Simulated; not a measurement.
# H on Cu(111): change of the work function

Wanted: Δφ(θ) for H/Cu(111), starting from the fcc site.

Program: an electronic-structure code. Level of theory: plane-wave DFT, PBE, built-in PAW. Results are calculated unless marked as measured.

Report form: the programs' logs are mostly left out.

## (1) Set-up

The cell holds 4 atoms: 4 Cu. Cell: a = 2.553 Å, b = 2.553 Å, c = 24.253 Å, α = 90.0°, β = 90.0°, γ = 60.0°. Vacuum lies along c.

Structure file:

```cif
data_structure
_symmetry_space_group_name_H-M 'P 1'
_symmetry_Int_Tables_number 1
_cell_length_a 2.5527
_cell_length_b 2.5527
_cell_length_c 24.2527
_cell_angle_alpha 90.000
_cell_angle_beta 90.000
_cell_angle_gamma 60.000
_cell_volume 136.86
loop_
_atom_site_label
_atom_site_type_symbol
_atom_site_fract_x
_atom_site_fract_y
_atom_site_fract_z
_atom_site_occupancy
Cu1 Cu 0.00000 0.00000 0.37109 1
Cu2 Cu 0.33333 0.33333 0.45703 1
Cu3 Cu 0.66667 0.66667 0.54297 1
Cu4 Cu 0.00000 0.00000 0.62891 1
```

## (2) The clean slab

The bare slab comes first, as the zero from which every change is counted. The two lowest layers are held at bulk places and the upper ones relax. The dipole correction removes the false field that a one-sided slab makes across the periodic vacuum, so each face gets a flat vacuum level of its own.

Contents of input.yaml:

```yaml
crystal:
  lattice:
    - [2.5526554801, 0.0, 0.0]
    - [1.27632774, 2.2106644929, 0.0]
    - [0.0, 0.0, 24.2527034153]
  atoms:
    - { symbol: Cu, position: [0.0, 0.0, 0.3710926508] }
    - { symbol: Cu, position: [0.3333333333, 0.3333333333, 0.4570308836] }
    - { symbol: Cu, position: [0.6666666667, 0.6666666667, 0.5429691164] }
    - { symbol: Cu, position: [0.0, 0.0, 0.6289073492] }
kpoints:
  mp_grid: { grid: [12, 12, 1] }
hamiltonian:
  xc: pbe
scf:
  occupations: { method: fermi_dirac, width: 0.1 }
  convergence: { dr2_threshold: 1.0e-08 }
efield:
  axis: 3
  dipole_correction: true
  ramp_position: 0.97
  ramp_width: 0.06
relax:
  f_tol: 0.02
  max_steps: 60
  constraints: [{ sites: [0, 1] }]
output:
  write_potential: true
  write_density: true
  volumetric_format: npy
```

The run is started by

```sh
$ dft run input.yaml --threads 4 --pin off --max-ram 6144MiB --backend cpu --events-out ev --progress --plain --runs-dir out
```

The job ended after 3.5 s (4 threads of Arm Neoverse V2, shared host; peak memory 0.47 GiB).

No atom moved by 0.005 Å in the relaxation.

This step gave:

| Item | Value |
| --- | --- |
| energy at zero smearing | -26499.7681 eV |
| work function, upper face | 4.786 eV |
| dipole along the normal | -1.78e-6 e·Å |

Running mean over 2.084 Å of the planar mean; the ramp of the sawtooth is left out. Electron's electrostatic potential energy less the Fermi level against z:

z (Å), electron's electrostatic potential energy less the Fermi level (eV) and a bar from the least value:
```
      3.0       4.79 ##############################
      3.5       4.79 ##############################
      4.0       4.79 ##############################
      4.5       4.78 ##############################
      5.0       4.78 ##############################
      5.5       4.77 ##############################
      6.0       4.73 ##############################
      6.5       4.60 ##############################
      7.0       4.11 #############################
      7.5       2.00 ########################
      8.0      -2.75 #############
      8.5      -7.12 ####
      9.0      -8.54 #
      9.5      -8.74 
     10.0      -8.78 
     10.5      -8.81 
     11.0      -8.83 
     11.5      -8.82 
     12.0      -8.81 
     12.5      -8.81 
     13.0      -8.82 
     13.5      -8.82 
     14.0      -8.79 
     14.5      -8.76 
     15.0      -8.69 
     15.5      -8.16 #
     16.0      -5.25 ########
     16.5      -0.20 ###################
     17.0       3.41 ###########################
     17.5       4.43 #############################
     18.0       4.68 ##############################
     18.5       4.76 ##############################
     19.0       4.78 ##############################
     19.5       4.78 ##############################
     20.0       4.79 ##############################
     20.5       4.79 ##############################
     21.0       4.79 ##############################
```

The work function of the upper face is 4.79 eV.

## (3) Adsorbate added, k-mesh 6×6×1, coverage 0.25 ML

System of this step: Cu16H (H/Cu(111)). The cell holds 17 atoms: 16 Cu and 1 H. Its edges and angles: a = 5.105 Å, b = 5.105 Å, c = 25.057 Å, α = 90.0°, β = 90.0°, γ = 60.0°. Vacuum lies along c.

The clean slab as it ended is repeated in the plane and the adsorbate is set on one face; the cell's size fixes the coverage, and the k-mesh shrinks with it to keep the sampling density about even. Adsorbate and upper layers relax, since the dipole depends on the height.

Contents of input.yaml:

```yaml
crystal:
  lattice:
    - [5.1053109602, 1.0e-10, 0.0]
    - [2.5526554801, 4.4213289858, 0.0]
    - [0.0, 0.0, 25.0568728907]
  atoms:
    - { symbol: Cu, position: [0.0, 0.0, 0.3591828892] }
    - { symbol: Cu, position: [0.1666666667, 0.1666666667, 0.4423630403] }
    - { symbol: Cu, position: [0.3333333333, 0.3333333333, 0.5255431914] }
    - { symbol: Cu, position: [0.0, 0.0, 0.6087233424] }
    - { symbol: Cu, position: [0.0, 0.5, 0.3591828892] }
    - { symbol: Cu, position: [0.1666666667, 0.6666666667, 0.4423630403] }
    - { symbol: Cu, position: [0.3333333333, 0.8333333333, 0.5255431914] }
    - { symbol: Cu, position: [0.0, 0.5, 0.6087233424] }
    - { symbol: Cu, position: [0.5, 0.0, 0.3591828892] }
    - { symbol: Cu, position: [0.6666666667, 0.1666666667, 0.4423630403] }
    - { symbol: Cu, position: [0.8333333333, 0.3333333333, 0.5255431914] }
    - { symbol: Cu, position: [0.5, 0.0, 0.6087233424] }
    - { symbol: Cu, position: [0.5, 0.5, 0.3591828892] }
    - { symbol: Cu, position: [0.6666666667, 0.6666666667, 0.4423630403] }
    - { symbol: Cu, position: [0.8333333333, 0.8333333333, 0.5255431914] }
    - { symbol: Cu, position: [0.5, 0.5, 0.6087233424] }
    - { symbol: H, position: [0.1666666667, 0.1666666667, 0.6408171108] }
kpoints:
  mp_grid: { grid: [6, 6, 1] }
hamiltonian:
  xc: pbe
scf:
  occupations: { method: fermi_dirac, width: 0.1 }
  convergence: { dr2_threshold: 1.0e-08 }
efield:
  axis: 3
  dipole_correction: true
  ramp_position: 0.97
  ramp_width: 0.06
relax:
  f_tol: 0.02
  max_steps: 60
  constraints: [{ sites: [0, 1, 4, 5, 8, 9, 12, 13] }]
output:
  dos: { projected: true, e_range: [-8, 4] }
  write_potential: true
  write_density: true
  volumetric_format: npy
  elf: true
```

Elapsed: 93 s, on 4 threads; peak memory 2.6 GiB; 6.1 min of CPU time.

The steps of the relaxation:

| step | energy less that of the first step (eV) | largest force component (eV/Å) |
| --- | --- | --- |
| 1 | 0.0000 | 0.4750 |
| 2 | -0.0299 | 0.2682 |
| 3 | -0.0506 | 0.0427 |
| 4 | -0.0511 | 0.0080 |

The run keeps the 6 symmetry operations that it works with, so distortions that break them were not tested.

The atoms that moved most (Å):

| atom | dx | dy | dz | length |
| --- | --- | --- | --- | --- |
| H17 | 0.000 | 0.000 | 0.156 | 0.156 |
| Cu15 | 0.000 | 0.000 | 0.066 | 0.066 |
| Cu16 | 0.000 | 0.000 | -0.059 | 0.059 |
| Cu12 | -0.003 | 0.002 | 0.038 | 0.038 |
| Cu8 | 0.000 | -0.003 | 0.038 | 0.038 |
| Cu4 | 0.003 | 0.002 | 0.038 | 0.038 |
| Cu7 | 0.000 | 0.001 | -0.021 | 0.021 |
| Cu3 | -0.001 | 0.000 | -0.021 | 0.021 |

The relaxed structure:

```
Cu H
1.0
     5.10531    0.00000    0.00000
     2.55266    4.42133    0.00000
     0.00000    0.00000   25.05687
Cu H
16 1
Direct
  0.00000 0.00000 0.35918
  0.16667 0.16667 0.44236
  0.33326 0.33326 0.52469
  0.00035 0.00035 0.61024
  0.00000 0.50000 0.35918
  0.16667 0.66667 0.44236
  0.33326 0.83348 0.52469
  0.00035 0.49930 0.61024
  0.50000 0.00000 0.35918
  0.66667 0.16667 0.44236
  0.83348 0.33326 0.52469
  0.49930 0.00035 0.61024
  0.50000 0.50000 0.35918
  0.66667 0.66667 0.44236
  0.83333 0.83333 0.52819
  0.50000 0.50000 0.60638
  0.16667 0.16667 0.64704
```

Numbers from this step:

```
energy at zero smearing        : -106015.0826 eV
work function, upper face      : 4.765 eV
work function, lower face      : 4.809 eV
dipole along the normal        : 0.005505 e·Å
step between the vacuum levels : -0.04414 eV
```

Running mean over 2.084 Å of the planar mean; the ramp of the sawtooth is left out. The electron's electrostatic potential energy less the Fermi level by z:

| z (Å) | electron's electrostatic potential energy less the Fermi level (eV) |
| --- | --- |
| 3.5 | 4.81 |
| 4.0 | 4.81 |
| 4.5 | 4.81 |
| 5.0 | 4.80 |
| 5.5 | 4.79 |
| 6.0 | 4.76 |
| 6.5 | 4.62 |
| 7.0 | 4.12 |
| 7.5 | 2.03 |
| 8.0 | -2.74 |
| 8.5 | -7.12 |
| 9.0 | -8.54 |
| 9.5 | -8.74 |
| 10.0 | -8.79 |
| 10.5 | -8.82 |
| 11.0 | -8.84 |
| 11.5 | -8.83 |
| 12.0 | -8.80 |
| 12.5 | -8.79 |
| 13.0 | -8.80 |
| 13.5 | -8.77 |
| 14.0 | -8.68 |
| 14.5 | -8.69 |
| 15.0 | -8.82 |
| 15.5 | -8.56 |
| 16.0 | -5.81 |
| 16.5 | -0.767 |
| 17.0 | 3.00 |
| 17.5 | 4.30 |
| 18.0 | 4.65 |
| 18.5 | 4.74 |
| 19.0 | 4.76 |
| 19.5 | 4.76 |
| 20.0 | 4.76 |
| 20.5 | 4.76 |
| 21.0 | 4.76 |
| 21.5 | 4.76 |

The density of states has structure finer than the step of the table below, so its rows give means over 0.25 eV, whole bins alone (the curve runs from -8 to 1.98 eV). Peaks (eV: height): -2.890: 108, -2.740: 108, -2.680: 67.6, -2.350: 82.7, -1.980: 80.4, -1.740: 90.2, -1.680: 115.

Table of density of states by energy, zero at the Fermi level; means over each step:

energy (eV), density of states (states/eV a cell) and a bar:
```
    -7.75          2 
    -7.50          3 #
    -7.25          2 #
    -7.00          2 #
    -6.75          1 
    -6.50          4 #
    -6.25          4 #
    -6.00          3 #
    -5.75          2 
    -5.50          6 ##
    -5.25          8 ###
    -5.00          6 ##
    -4.75         17 #######
    -4.50         14 ######
    -4.25         31 ############
    -4.00         29 ############
    -3.75         28 ###########
    -3.50         30 ############
    -3.25         38 ################
    -3.00         65 ###########################
    -2.75         73 ##############################
    -2.50         43 ##################
    -2.25         53 #####################
    -2.00         68 ############################
    -1.75         73 ##############################
    -1.50         47 ###################
    -1.25         10 ####
    -1.00          8 ###
    -0.75          7 ##
    -0.50          5 ##
    -0.25          5 ##
     0.00          7 ##
     0.25          4 #
     0.50          6 ##
     0.75          4 #
     1.00          4 #
     1.25          5 ##
     1.50          5 ##
     1.75          5 ##
```

Projected DOS per atom over height of the atomic layer and energy from the Fermi level. Layers: Cu4 Cu4 Cu4 Cu4 H from below.

Ten even steps from '0' (0.05 states/eV) to '9' (5.05 states/eV), each cell a mean:
```
00000
00000
00000
00000
00000
00000
00000
44420
97880
75570
96690
45550
34440
24420
12210
00000
00000
00000
00000
00000
00000
00000
```
Columns: height of the atomic layer (Å) from 9 to 16.2 (not evenly spaced); rows upwards: energy from the Fermi level (eV) from -7.96 to 1.95.

Electrostatic potential energy in the ca plane at fractional y = 0.167, with atoms of Cu and H within 0.2 Å of it. With pseudopotentials it is smooth inside the atoms' cores, unlike the true potential.

Values in eV, 8 rows by 16 columns, each cell a mean:
```
  3 -16   1   1   2 -15  -2 -13  -3   7   7   7   7   7   7   7
  5  -3   0 -23  -4  -3   2  -2   2   7   7   7   7   7   7   7
  6   3  -4 -37 -12   3   5   4   5   7   7   7   7   7   7   7
  5  -3   0 -24  -4  -2   3  -2   2   7   7   7   7   7   7   7
  3 -16   1   1   2 -15  -2 -13  -3   7   7   7   7   7   7   7
  5  -3   0 -23  -4  -3   2  -2  -2   6   7   7   7   7   7   7
  6   3  -4 -37 -12   3   5   3 -18   3   7   7   7   7   7   7
  5  -3   0 -24  -4  -2   3  -2  -2   6   7   7   7   7   7   7
```
Columns run along c (16.0 Å, from fractional 0.31 to 0.95 of the cell; values clipped at the 3rd and 97th percentile), rows up along a (5.1 Å). Atoms in or near the plane, at fractional coordinates: Cu at (0.44, 0.17), Cu at (0.44, 0.67), H at (0.65, 0.17).

Valence density in the ca plane at fractional y = 0.167, with atoms of Cu and H within 0.2 Å of it. It is the smooth field of the valence electrons, not physical close to the nuclei.

Values in e/Å³, 8 rows by 16 columns, each cell a mean:
```
 0  1  0  0  0  1  0  1  0  0  0  0  0  0  0  0
 0  0  0  4  1  0  0  0  0  0  0  0  0  0  0  0
 0  0  1 26  2  0  0  0  0  0  0  0  0  0  0  0
 0  0  0  4  1  0  0  0  0  0  0  0  0  0  0  0
 0  1  0  0  0  1  0  1  0  0  0  0  0  0  0  0
 0  0  0  4  1  0  0  0  0  0  0  0  0  0  0  0
 0  0  1 26  2  0  0  0  1  0  0  0  0  0  0  0
 0  0  0  4  1  0  0  0  0  0  0  0  0  0  0  0
```
Columns run along c (16.0 Å, from fractional 0.31 to 0.95 of the cell), rows up along a (5.1 Å). Atoms in or near the plane, at fractional coordinates: Cu at (0.44, 0.17), Cu at (0.44, 0.67), H at (0.65, 0.17).

ELF in the ca plane at fractional y = 0.167, with atoms of Cu and H within 0.2 Å of it. It is the smooth field of the valence electrons, not physical close to the nuclei.

Ten even steps from '0' (0.00) to '9' (0.99), each cell a mean:
```
11111112222221111121111122100000000000000000
11111112111221111121111111000000000000000000
12111121122122111121111111000000000000000000
22222221255212222222222221000000000000000000
22222221377212222222222221000000000000000000
12222221244212222222222221000000000000000000
11111121111122111121111111000000000000000000
11111112222221111121111111000000000000000000
11111112211221111121111122100000000000000000
12111121122122111121112466420000000000000000
22222221255212222221126999741000000000000000
22222221377212222221237999841000000000000000
12222221244212222221125899731000000000000000
11111121111122111121112355310000000000000000
```
Columns run along c (16.0 Å, from fractional 0.31 to 0.95 of the cell), rows up along a (5.1 Å). Atoms in or near the plane, at fractional coordinates: Cu at (0.44, 0.17), Cu at (0.44, 0.67), H at (0.65, 0.17).

The relaxation took 4 steps and lowered the energy by 0.051 eV; the largest force on the free atoms ends at 0.0080 eV/Å.

By hand: a sheet of dipoles makes a step −p/(ε₀A) in the electron's potential. With e/ε₀ = 180.95 V·Å, p = 0.005505 e·Å and A = 22.57 Å², that is −180.95 × (0.005505) / 22.57 = -0.044 eV, and the two vacuum levels of the run differ by -0.044 eV.

The covered face has 4.76 eV, -0.02 eV against the clean one; the bare back face has moved by +0.02 eV, a measure of how thin the slab is.

## (4) The covered slab, k-mesh 12×12×1, coverage 1 ML

System of this step: Cu4H (H/Cu(111)). The cell holds 5 atoms: 4 Cu and 1 H. Its edges and angles: a = 2.553 Å, b = 2.553 Å, c = 25.057 Å, α = 90.0°, β = 90.0°, γ = 60.0°. Vacuum lies along c.

Another coverage, to see how the dipoles act on each other as their distance changes.

input.yaml, the sections that differ from step 3:

```yaml
crystal:
  lattice:
    - [2.5526554801, 0.0, 0.0]
    - [1.27632774, 2.2106644929, 0.0]
    - [0.0, 0.0, 25.0568728907]
  atoms:
    - { symbol: Cu, position: [0.0, 0.0, 0.3591828892] }
    - { symbol: Cu, position: [0.3333333333, 0.3333333333, 0.4423630403] }
    - { symbol: Cu, position: [0.6666666667, 0.6666666667, 0.5255431914] }
    - { symbol: Cu, position: [0.0, 0.0, 0.6087233424] }
    - { symbol: H, position: [0.3333333333, 0.3333333333, 0.6408171108] }
kpoints:
  mp_grid: { grid: [12, 12, 1] }
relax:
  f_tol: 0.02
  max_steps: 60
  constraints: [{ sites: [0, 1] }]
output:
  write_potential: true
  write_density: true
  volumetric_format: npy
# hamiltonian, scf, efield: as in step 3
```

Elapsed: 12 s, on 4 threads; peak memory 0.47 GiB; 45 s of CPU time.

Step by step:

| step | energy less that of the first step (eV) | largest force component (eV/Å) |
| --- | --- | --- |
| 1 | 0.0000 | 0.3455 |
| 2 | -0.0188 | 0.1880 |
| 3 | -0.0271 | 0.0363 |
| 4 | -0.0272 | 0.0013 |

Forces are held to the 6 operations that the run works with; a distortion that breaks them can't arise in this run.

The atoms that moved most (Å):

| atom | dx | dy | dz | length |
| --- | --- | --- | --- | --- |
| H5 | 0.000 | 0.000 | 0.166 | 0.166 |
| Cu4 | 0.000 | 0.000 | 0.118 | 0.118 |
| Cu3 | 0.000 | 0.000 | 0.013 | 0.013 |

The relaxed structure:

```cif
data_structure
_symmetry_space_group_name_H-M 'P 1'
_symmetry_Int_Tables_number 1
_cell_length_a 2.5527
_cell_length_b 2.5527
_cell_length_c 25.0569
_cell_angle_alpha 90.000
_cell_angle_beta 90.000
_cell_angle_gamma 60.000
_cell_volume 141.40
loop_
_atom_site_label
_atom_site_type_symbol
_atom_site_fract_x
_atom_site_fract_y
_atom_site_fract_z
_atom_site_occupancy
Cu1 Cu 0.00000 0.00000 0.35918 1
Cu2 Cu 0.33333 0.33333 0.44236 1
Cu3 Cu 0.66667 0.66667 0.52607 1
Cu4 Cu 0.00000 0.00000 0.61344 1
H5 H 0.33333 0.33333 0.64744 1
```

Numbers from this step:

* energy at zero smearing: -26515.7331 eV
* work function, upper face: 4.820 eV
* work function, lower face: 4.909 eV
* dipole along the normal: 0.002782 e·Å
* step between the vacuum levels: -0.08921 eV

Running mean over 2.084 Å of the planar mean; the ramp of the sawtooth is left out. The electron's electrostatic potential energy less the Fermi level by z:

| z (Å) | electron's electrostatic potential energy less the Fermi level (eV) |
| --- | --- |
| 3.5 | 4.91 |
| 4.0 | 4.91 |
| 4.5 | 4.91 |
| 5.0 | 4.90 |
| 5.5 | 4.89 |
| 6.0 | 4.86 |
| 6.5 | 4.72 |
| 7.0 | 4.22 |
| 7.5 | 2.14 |
| 8.0 | -2.63 |
| 8.5 | -7.01 |
| 9.0 | -8.43 |
| 9.5 | -8.65 |
| 10.0 | -8.72 |
| 10.5 | -8.78 |
| 11.0 | -8.81 |
| 11.5 | -8.75 |
| 12.0 | -8.66 |
| 12.5 | -8.66 |
| 13.0 | -8.71 |
| 13.5 | -8.53 |
| 14.0 | -7.95 |
| 14.5 | -8.01 |
| 15.0 | -9.00 |
| 15.5 | -9.84 |
| 16.0 | -7.90 |
| 16.5 | -2.96 |
| 17.0 | 1.59 |
| 17.5 | 3.96 |
| 18.0 | 4.64 |
| 18.5 | 4.78 |
| 19.0 | 4.81 |
| 19.5 | 4.82 |
| 20.0 | 4.82 |
| 20.5 | 4.82 |
| 21.0 | 4.82 |
| 21.5 | 4.82 |

The relaxation took 4 steps and lowered the energy by 0.027 eV; the largest force on the free atoms ends at 0.0013 eV/Å.

The covered face has 4.82 eV, +0.03 eV against the clean one; the bare back face has moved by +0.12 eV, a measure of how thin the slab is.

## (5) Work function against coverage

This step: plane-wave DFT, PBE, built-in PAW; work function against coverage.

The runs are now put side by side.

This step gave:

```yaml
work_function_of_the_clean_face: 4.786 eV
largest_change_of_the_work_function: 0.03401 eV
```

Work function of the covered face against coverage:

| coverage (adsorbates/nm²) | work function of the covered face (eV) |
| --- | --- |
| 0.00 | 4.79 |
| 4.43 | 4.76 |
| 17.72 | 4.82 |

The dipole per adsorbate comes from the change of the cell's dipole. Coverage, by row:

| coverage (1/nm²) | coverage (ML) | work function (eV) | change (eV) | dipole per adsorbate, positive end outwards (debye) | mean height of the added atoms over the highest substrate atom (Å) |
| --- | --- | --- | --- | --- | --- |
| 4.43 | 0.25 | 4.765 | -0.02094 | 0.026 | 0.9222 |
| 17.72 | 1 | 4.82 | 0.03401 | 0.013 | 0.8519 |

## (6) Results

```yaml
work_function_of_the_clean_face: 4.79 eV
work_function_at_0p25_ml: 4.76 eV
work_function_at_1_ml: 4.82 eV
dipole_per_adsorbate_at_0p25_ml_positive_end_outwards: 0.03 D
```

**Reading.** H changes the work function of Cu(111) by less than 0.15 eV at every coverage run, which is within the error of so thin a slab. The slab has 4 layers, at the tabulated experimental lattice constant, one starting site was run, and quantum-size effects of a slab this thin can reach one or two tenths of an eV.

[Logs are printed without paths, hosts, clocks, repeated set-up lines and the standing remarks that a program may print on its own settings, such as how far it seeks lower states.]

[Hosts, paths, dates, database ids (printed as entryN), source tags and the programs' standing remarks are cut or masked in the printed files.]

[Maps of the electrostatic potential energy from the program leave out the sawtooth potential of an applied field or a dipole correction, so their vacuum need not be flat; planar profiles and work functions include it.]

[The density of states shown here was stored with 400 of the rows of the run's finer table, so its peaks can read low, often by over a quarter, or be missed, and its means over a window can be off by a tenth or more.]
